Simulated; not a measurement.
**What other settings do to the phonons of TiSi (model cell, started as NiAs type)**

Wanted: the effect of changed and faulty phonon settings on TiSi (model cell, started as NiAs type).

Main program and level: unnamed code; DFT PBEsol, scalar-relativistic, plane waves, PAW.

The structure was built from a prototype and need not be the compound's stable phase.

### Step 1. The structure

It takes space group P6_3/mmc (No. 194, hexagonal). The conventional cell has a = 3.419 Å, b = 3.419 Å, c = 6.497 Å, α = 90.00°, β = 90.00°, γ = 120.00°. Ti has 6 Si at 2.56 Å nearest. Nearest to Si lie 6 Ti at 2.56 Å. Farther neighbours are not listed.

### Step 2. Response at finite wavevector

The cell comes from relaxations at this level that are not shown. The mesh has a single point along some directions, so zone-edge points there are not solved. Linear response on a 3×3×1 q mesh gives force constants as far as a supercell of that size would.

The input, input.yaml:

```yaml
crystal:
  lattice:
    - [3.4189382835, 0.0, 0.0]
    - [-1.7094691418, 2.9608874074, 0.0]
    - [0.0, 0.0, 6.497065963]
  atoms:
    - { symbol: Ti, position: [0.0, 0.0, 0.0] }
    - { symbol: Ti, position: [0.0, 0.0, 0.5] }
    - { symbol: Si, position: [0.3333333333, 0.6666666667, 0.25] }
    - { symbol: Si, position: [0.6666666667, 0.3333333333, 0.75] }
kpoints:
  mp_grid: { grid: [12, 12, 6] }
hamiltonian:
  xc: pbesol
scf:
  occupations: { method: methfessel_paxton, width: 0.15 }
output:
  eigenvalues: true
phonons:
  method: dfpt
  qmesh: [3, 3, 1]
  temperatures: { t_max: 1000, t_step: 50 }
  qpath:
    path:
      - [[0.0, 0.0, 0.0], [0.5, 0.0, 0.0], [0.33333333, 0.33333333, 0.0], [0.0, 0.0, 0.0], [0.0, 0.0, 0.5], [0.5, 0.0, 0.5], [0.33333333, 0.33333333, 0.5], [0.0, 0.0, 0.5]]
      - [[0.5, 0.0, 0.5], [0.5, 0.0, 0.0]]
      - [[0.33333333, 0.33333333, 0.5], [0.33333333, 0.33333333, 0.0]]
    npoints: 10
```

Launch:

```bash
$ dft run input.yaml --threads 4 --pin off --max-ram 7168MiB --backend cpu --events-out ev --progress --plain --runs-dir out
```

Numbers of over 12 decimals in the logs are rounded to 6 here.

Output:

```text
Engine: dft, aarch64-unknown-linux-gnu
Pseudopotentials: kind: paw
Pseudopotential: Ti, paw, valence charge 12, recommended cutoff 420 eV (normal), Ti.paw
Pseudopotential: Si, paw, valence charge 4, recommended cutoff 420 eV (normal), Si.paw
Functional definition: PBEsol
  exchange = pbesol_x
  correlation = pbesol_c
Crystal: 4 atoms, lattice volume = 65.770 Å³
Basis set: ecut = 420 eV, 1305 PW (Γ), exchange–correlation on 48×48×96 points (8 copies of the dense FFT grid, shifted against one another)
Bands: 20, of which v1, the nominal top of the filled ones, is band 16 counted from 1 (15 counted from 0)
Symmetry: 24 space group operations
k-points: 76 of 864
Non-local potential: Ti, projectors of the file, l = 0: 3, l = 1: 2, l = 2: 3, l = 3: 1
Non-local potential: Si, projectors of the file, l = 0: 2, l = 1: 2, l = 2: 2
PAW form: soft (Blöchl's): semilocal exchange-correlation on the pseudo side does not see the compensation charge
PAW frozen core: Ti, regenerated for the run's functional, and the local potential with it (the file was generated under x = pbe(κ = 0.804, μ = 0.219515), c = pbe(β = 0.066725))
PAW frozen core: Si, regenerated for the run's functional, and the local potential with it (the file was generated under x = pbe(κ = 0.804, μ = 0.219515), c = pbe(β = 0.066725))
PAW one-centre angular grid: Ti, 590 points (default); XC on 64 Gauss nodes
PAW one-centre angular grid: Si, 110 points (default); XC on 64 Gauss nodes
Initial density: superposition of atomic densities (neutral atoms: chi_scale 0, normalization atom), corrected by the library's trained network
Initial wavefunctions: pseudopotential atomic-orbital guess
Functional: x = pbesol(κ = 0.804, μ = 0.123457), c = pbesol(β = 0.046)
SCF iter   1: F=—  HF=-6192.447268 eV  |F-HF|=—  |Δ(HF+E_count)|=         —  Δρ=8.38e-3  dr2=3.78e-2  ethr=1.77e-3  ⟨swp⟩=5.1  Hψ=7057  notcnv=0
preconditioner: auto → Kerker (q_TF=auto, 2.420 Å⁻¹)  [metal: Δε(μ)=0.015 eV  Ē_g=4.491 eV  σ=0.150 eV  W_gap=0.08  n_scr=22 (ndim 8)  ℏωp=18.3 eV  f_vac=0.000  D(μ)=2.30/eV (n_scr^D=22)]
SCF iter   2: F=—  HF=-6192.440280 eV  |F-HF|=—  |Δ(HF+E_count)|=   6.99e-3  S|Δr|=    0.00e0  Δρ=3.80e-3  dr2=6.13e-3  ethr=1.18e-4  ⟨swp⟩=2.4  Hψ=2722  notcnv=0
SCF iter   3: F=—  HF=-6192.439424 eV  |F-HF|=—  |Δ(HF+E_count)|=   8.57e-4  S|Δr|=    0.00e0  Δρ=1.56e-3  dr2=1.42e-3  ethr=1.92e-5  ⟨swp⟩=1.0  Hψ=1520  notcnv=0
SCF iter   4: F=—  HF=-6192.439092 eV  |F-HF|=—  |Δ(HF+E_count)|=   3.32e-4  S|Δr|=    0.00e0  Δρ=2.41e-4  dr2=4.03e-5  ethr=4.43e-6  ⟨swp⟩=2.2  Hψ=1991  notcnv=0
SCF iter   5: F=—  HF=-6192.439084 eV  |F-HF|=—  |Δ(HF+E_count)|=   7.64e-6  S|Δr|=    0.00e0  Δρ=6.18e-5  dr2=2.27e-6  ethr=1.26e-7  ⟨swp⟩=2.0  Hψ=2098  notcnv=0
SCF iter   6: F=—  HF=-6192.439084 eV  |F-HF|=—  |Δ(HF+E_count)|=   1.26e-7  S|Δr|=    0.00e0  Δρ=9.57e-6  dr2=5.87e-8  ethr=7.09e-9  ⟨swp⟩=2.3  Hψ=2431  notcnv=0
SCF iter   7: F=—  HF=-6192.439084 eV  |F-HF|=—  |Δ(HF+E_count)|=   2.50e-9  S|Δr|=    0.00e0  Δρ=1.35e-6  dr2=1.57e-9  ethr=1.83e-10  ⟨swp⟩=2.5  Hψ=2437  notcnv=0
SCF iter   8: F=—  HF=-6192.439084 eV  |F-HF|=—  |Δ(HF+E_count)|=  8.55e-11  S|Δr|=    0.00e0  Δρ=3.48e-7  dr2=7.98e-11  ethr=4.91e-12  ⟨swp⟩=2.2  Hψ=2193  notcnv=0
SCF iter   9: F=-6192.439084 eV  HF=-6192.439084 eV  |F-HF|=7.28e-12  |Δ(HF+E_count)|=  1.09e-11  S|Δr|=    0.00e0  Δρ=8.07e-8  dr2=5.70e-12  ethr=1.00e-12  ⟨swp⟩=5.0  Hψ=6235  notcnv=0
SCF 1 converged in 9 iterations: F = -6192.439084 eV  dr2 = 5.70e-12
  greatest PAW one-centre occupation: 0.999 electrons in one spin orbital (limit 2), on the Ti atom at site 1 (counted from 0), in its partial waves of l = 0
phonons: the bands overlap, so this run is a metal and interpolates without the dipole-dipole term. If the crystal is really an insulator or semiconductor, its LO-TO splitting is missing
NSCF: frozen V_eff on 76 k-points
NSCF: frozen V_eff on 242 k-points
DFPT response loops at q = (0, 0, 0) (fractional): preconditioner auto → Kerker (q_TF=auto, 2.420 Å⁻¹) (partly filled bands, converged f_vac=0.000); β = 1.00, the filter's whole step (`scf.mixing.beta` (0.50) is not read by the response loops under this deck's `scf.mixing.preconditioner`; to damp them name `kerker` or `kerker_dos`, under which they read `scf.mixing.beta`, and type it under 1.00, their step now; both keys bind the ground state too); Broyden in place of MSR1
NSCF: frozen V_eff on 936 k-points
DFPT response loops at q = (0, 0.333333, 0) (fractional): mixed as the last ones told, above
NSCF: frozen V_eff on 888 k-points
DFPT response loops at q = (0.333333, 0.333333, 0) (fractional): mixed as the last ones told, above
SCF converged after 9 iterations
Stability not checked: this state was not tested for a lower state beside it, because cold or Methfessel-Paxton smearing, or corrected tetrahedra, fill the levels in a way that the test cannot read (fill_not_monotonic; see scf.lower_state_search)
Free energy (F): -6192.439084 eV
Harris-Foulkes:  -6192.439084 eV  (|F-HF|=7.28e-12)
Internal energy: -6192.440878 eV  (E = F + TS)
E sigma→0 (E₀):  -6192.439532 eV
Entropy (-TS):   0.001794 eV (0.449 meV/atom)
Fermi energy:    10.959192 eV
Step filling:    the computed levels leave a gap of 0.0000 eV = 0.0 smearing widths at the electron count; against every level under it full and every level over it empty, smearing changes F+E_penalty+E_count by -0.563 meV and its σ→0 estimate by -1.011 meV
--- Per-component energies (eV) ---
  E_band       = -323.689419
  E_kinetic    = 627.548396
  E_local      = -2026.609482  (includes V_loc(G=0)·N_el)
  E_nonlocal   = 71.327971
  E_hartree    = 844.550163
  E_xc         = -305.076967
  E_vxc        = -339.607122  (∫ρ·V_xc dr)
  E_paw        = -3042.615688  (= ΣΔE_a)
  E_vpaw       = -345.449649  (= ΣTr[D̂ρ^β])
  E_aug_tail   = 0.000227  (compensation charges beyond the density's cutoff)
  E_ewald      = -2361.907387
  E_core_change = 0.341890  (= ΣΔE_core)
  E_smearing   = 0.001794  (= −TS)
  E_closure    = -0.000000  (closes the sum)
  Σ components = -6192.439084   (vs F -6192.439084, Δ=0.00e0)
--- Band table (eV; the first three rows and the last of 76) ---
  k-point 0: bands = [... 12 lower, 10.0337, 10.0337, 11.2993, 11.2993, 11.5340, 11.5340, 12.8572, 12.8572]
  k-point 1: bands = [... 12 lower, 10.1000, 10.1000, 11.1876, 11.1876, 11.5936, 11.5936, 12.6989, 12.6989]
  k-point 2: bands = [... 12 lower, 10.2909, 10.2909, 10.9094, 10.9094, 11.7669, 11.7669, 12.3707, 12.3707]
  k-point 75: bands = [... 12 lower, 8.3287, 8.3287, 9.2196, 9.2196, 11.2989, 11.2989, 13.1734, 13.1734]
--- Phonons (Γ-DFPT): 4 representative perturbations + reference (Σ response iterations 12) ---
  ASR residual: 1.221e-5 → 0.000e0 eV/Å²; symmetrization residual: 2.475e-6 eV/Å²
  ASR residual per site (eV/Å²): 1.22e-5 1.22e-5 3.57e-6 3.57e-6
  Γ frequencies (cm⁻¹): 0.00 0.00 0.00 223.53 223.53 249.11 254.44 254.44 318.82 318.82 357.82 434.85
--- Phonons (arbitrary-q DFPT): 3 irreducible q on the 3×3×1 mesh ---
  q = [0.0000, 0.0000, 0.0000] (star 1, of the zone-centre solve; hermiticity 3.88e-7, symmetrization 2.11e-11): -0.00 -0.00 0.00 223.53 223.53 249.11 254.44 254.44 318.82 318.82 357.82 434.85
  q = [0.0000, 0.3333, 0.0000] (star 6, 6 solved perturbations in 2340 linear systems a pass and spin channel, the states on 468 of 864 k-point pairs; hermiticity 3.08e-7, symmetrization 3.06e-8): 91.11 106.09 162.63 212.53 213.75 221.39 261.20 308.65 335.65 340.75 366.65 413.33
  q = [0.3333, 0.3333, 0.0000] (star 2, 4 solved perturbations in 1042 linear systems a pass and spin channel, the states on 444 of 864 k-point pairs; hermiticity 7.92e-7, symmetrization 3.80e-7): 58.68 153.12 153.12 196.57 196.57 262.63 294.89 326.59 326.59 342.54 375.84 375.84
  sum rule: each row above includes the acoustic sum rule's correction from the zone centre's row sums; it moved no ω² by more than (0.26 cm⁻¹)²
  mesh force constants: q→R imaginary residual 0.00e0; ASR residual 1.221e-5 → 0.000e0 eV/Å²; symmetrization residual 1.243e-14 eV/Å²
  interpolated dispersion: 93 rows × 12 modes
  density of states and harmonic sums: on the 21×21×10 q-mesh, interpolated from the force constants of a 3×3×1 supercell (no non-analytic term)
  largest difference from the sums on the solved wave vectors: F 6.14e-2 eV, S 9.01e-5 and C_V 2.87e-5 eV/K
  zero-point energy: 0.187135 eV/cell   skipped modes (ω ≤ 0): 3   left out of the sums: 5.67e-5 of the cell's modes: C_V's classical limit lies that fraction below 3 k_B per atom; for a crystal, a wire or a layer, F and S can be off by more, and a phonons.interpolated_qmesh denser along its periods is the remedy for the sampling
```

Elapsed: 2.5 min, on 4 threads of Arm Neoverse V1, shared host; peak memory 1.8 GiB.

The column dr2 measures how far the density is from self-consistency, as an energy; F and HF (Harris–Foulkes) agree once it is small.

This step gave:

```yaml
volume_per_atom: 16.44 Å³
gap_on_the_k_mesh: 0 eV
sum_rule_residual_before_enforcement: 1.22e-5 eV/Å²
point_group: 6/mmm
highest_optical_mode_at_the_zone_centre_no_lo_to_term: 434.9 cm⁻¹
lowest_optical_zone_centre_mode: 223.5 cm⁻¹
lowest_mode_on_the_q_mesh_acoustic_modes_at_gamma_apart: 58.68 cm⁻¹
highest_frequency_at_a_solved_wavevector_no_lo_to_term_at_gamma: 434.9 cm⁻¹
```

Frequencies (cm⁻¹) solved at each irreducible wavevector; negative means imaginary. Frequencies by wavevector, by row:

```tsv
q in reciprocal lattice units	star	mode 1	mode 2	mode 3	mode 4	mode 10	mode 11	mode 12
0 0 0	1	0	0	0	223.5	318.8	357.8	434.9
0 0.3333 0	6	91.1	106.1	162.6	212.5	340.8	366.6	413.3
0.3333 0.3333 0	2	58.7	153.1	153.1	196.6	342.5	375.8	375.8
```

Symmetry leaves 3 wavevectors to solve. The lowest mode among them, the acoustic zeros apart, lies at q = (0.333, 0.333, 0) and is real, 58.7 cm⁻¹.

### Step 3. Test: cold smearing 0.2 eV

The change under test: cold smearing 0.2 eV. Smearing changes how the states near the Fermi level or the gap screen a displacement. Against the base run the input also has a 2×2×1 q mesh.

Edit input.yaml of step 2 so:

```diff
@@ -15,3 +15,3 @@
 scf:
-  occupations: { method: methfessel_paxton, width: 0.15 }
+  occupations: { method: cold, width: 0.2 }
 output:
@@ -20,3 +20,3 @@
   method: dfpt
-  qmesh: [3, 3, 1]
+  qmesh: [2, 2, 1]
   temperatures: { t_max: 1000, t_step: 50 }
```

Output:

```text
[...]
Crystal: 4 atoms, lattice volume = 65.770 Å³
Basis set: ecut = 420 eV, 1305 PW (Γ), exchange–correlation on 48×48×96 points (8 copies of the dense FFT grid, shifted against one another)
Bands: 20, of which v1, the nominal top of the filled ones, is band 16 counted from 1 (15 counted from 0)
Symmetry: 24 space group operations
k-points: 76 of 864
[...]
SCF iter   1: F=—  HF=-6192.452915 eV  |F-HF|=—  |Δ(HF+E_count)|=         —  Δρ=8.18e-3  dr2=3.67e-2  ethr=1.77e-3  ⟨swp⟩=5.1  Hψ=15240  notcnv=0
automatic band count: the SCF goes on with 24 bands, as 20 were too few: they end inside the smearing window of the response
[...]
SCF iter   2: F=—  HF=-6192.446689 eV  |F-HF|=—  |Δ(HF+E_count)|=   6.23e-3  S|Δr|=    0.00e0  Δρ=4.10e-3  dr2=8.87e-3  ethr=1.15e-4  ⟨swp⟩=1.0  Hψ=2432  notcnv=0
[...]
SCF iter   9: F=-6192.444785 eV  HF=-6192.444785 eV  |F-HF|=9.09e-13  |Δ(HF+E_count)|=  4.55e-12  S|Δr|=    0.00e0  Δρ=5.07e-8  dr2=2.01e-12  ethr=1.00e-12  ⟨swp⟩=8.9  Hψ=7679  notcnv=0
SCF 1 converged in 9 iterations: F = -6192.444785 eV  dr2 = 2.01e-12
[...]
NSCF: frozen V_eff on 76 k-points
[...]
SCF converged after 9 iterations
[...]
Free energy (F): -6192.444785 eV
[...]
Internal energy: -6192.438448 eV  (E = F + TS)
E sigma→0 (E₀):  -6192.442673 eV
Entropy (-TS):   -0.006337 eV (-1.584 meV/atom)
Fermi energy:    10.932199 eV
[...]
--- Band table (eV; the first three rows and the last of 76) ---
  k-point 0: bands = [... 12 lower, 10.0330, 10.0330, 11.2985, 11.2985, 11.5339, 11.5339, 12.8573, 12.8573, ... 4 higher]
  k-point 1: bands = [... 12 lower, 10.0993, 10.0993, 11.1868, 11.1868, 11.5934, 11.5934, 12.6989, 12.6989, ... 4 higher]
  k-point 2: bands = [... 12 lower, 10.2902, 10.2902, 10.9086, 10.9086, 11.7668, 11.7668, 12.3707, 12.3707, ... 4 higher]
  k-point 75: bands = [... 12 lower, 8.3285, 8.3285, 9.2188, 9.2188, 11.2986, 11.2986, 13.1740, 13.1740, ... 4 higher]
[...]
ASR residual: 2.201e-5 → 0.000e0 eV/Å²; symmetrization residual: 2.969e-6 eV/Å²
  ASR residual per site (eV/Å²): 2.20e-5 2.20e-5 6.18e-6 6.18e-6
[...]
--- Phonons (arbitrary-q DFPT): 2 irreducible q on the 2×2×1 mesh ---
[...]
interpolated dispersion: 93 rows × 12 modes
[...]
zero-point energy: 0.187358 eV/cell   skipped modes (ω ≤ 0): 7, of them read as no rigid motion or as one in doubt: 4 (7.438e-3 modes/cell left out, lowest -27.99 cm⁻¹)   left out of the sums: 6.71e-4 of the cell's modes: C_V's classical limit lies that fraction below 3 k_B per atom; for a crystal, a wire or a layer, F and S can be off by more, and a phonons.interpolated_qmesh denser along its periods is the remedy for the sampling
```

Wall time 78 s (4 threads); peak memory 1.2 GiB; 5 min of CPU time.

Numbers from this step:

```
sum-rule residual before enforcement                          : 2.20e-5 eV/Å²
highest optical mode at the zone centre (no LO-TO term)       : 435.6 cm⁻¹
lowest optical zone-centre mode                               : 228.0 cm⁻¹
lowest mode on the q mesh (acoustic modes at Γ apart)         : 41.59 cm⁻¹
highest frequency at a solved wavevector (no LO-TO term at Γ) : 435.6 cm⁻¹
```

Frequencies (cm⁻¹) solved at each irreducible wavevector; negative means imaginary. Frequencies by wavevector, by row:

```tsv
q in reciprocal lattice units	star	mode 1	mode 2	mode 3	mode 4	mode 10	mode 11	mode 12
0 0 0	1	0	0	0	228	318.9	358.2	435.6
0 -0.5 0	3	41.6	110.9	160.5	218.3	334.7	353.5	424
```

Patterns of degenerate modes are one choice out of their space. Modes at Γ, with each element's share of the kinetic energy:

```tsv
mode	frequency (cm⁻¹)	symmetry	Ti %	Si %
1	0.0	acoustic	63	37
2	0.0	acoustic	63	37
3	0.0	acoustic	63	37
4	228.0	E2u	100	0
5	228.0	E2u	100	0
6	251.2	B2u	100	0
7	256.3	E2g	0	100
8	256.3	E2g	0	100
9	318.9	E1u	37	63
10	318.9	E1u	37	63
11	358.2	B1g	0	100
12	435.6	A2u	37	63
```

Displacements in mode 4 (228.0 cm⁻¹), the largest set to 1:
```
Ti1  1.00 -0.92  0.00
Ti2 -1.00  0.92  0.00
Si3  0.00  0.00  0.00
Si4  0.00  0.00  0.00
```

Displacements in mode 12 (435.6 cm⁻¹), the largest set to 1:
```
Ti1  0.00  0.00 -0.59
Ti2  0.00  0.00 -0.59
Si3  0.00  0.00  1.00
Si4  0.00  0.00  1.00
```

With cold smearing 0.2 eV the modes at Γ move by up to 4.5 cm⁻¹.

[end of part 1 of 2]

[Logs are printed without paths, hosts, clocks, repeated set-up lines and the standing remarks that a program may print on its own settings, such as how far it seeks lower states.]

[Hosts, paths, dates, database ids (printed as entryN), source tags and the programs' standing remarks are cut or masked in the printed files.]
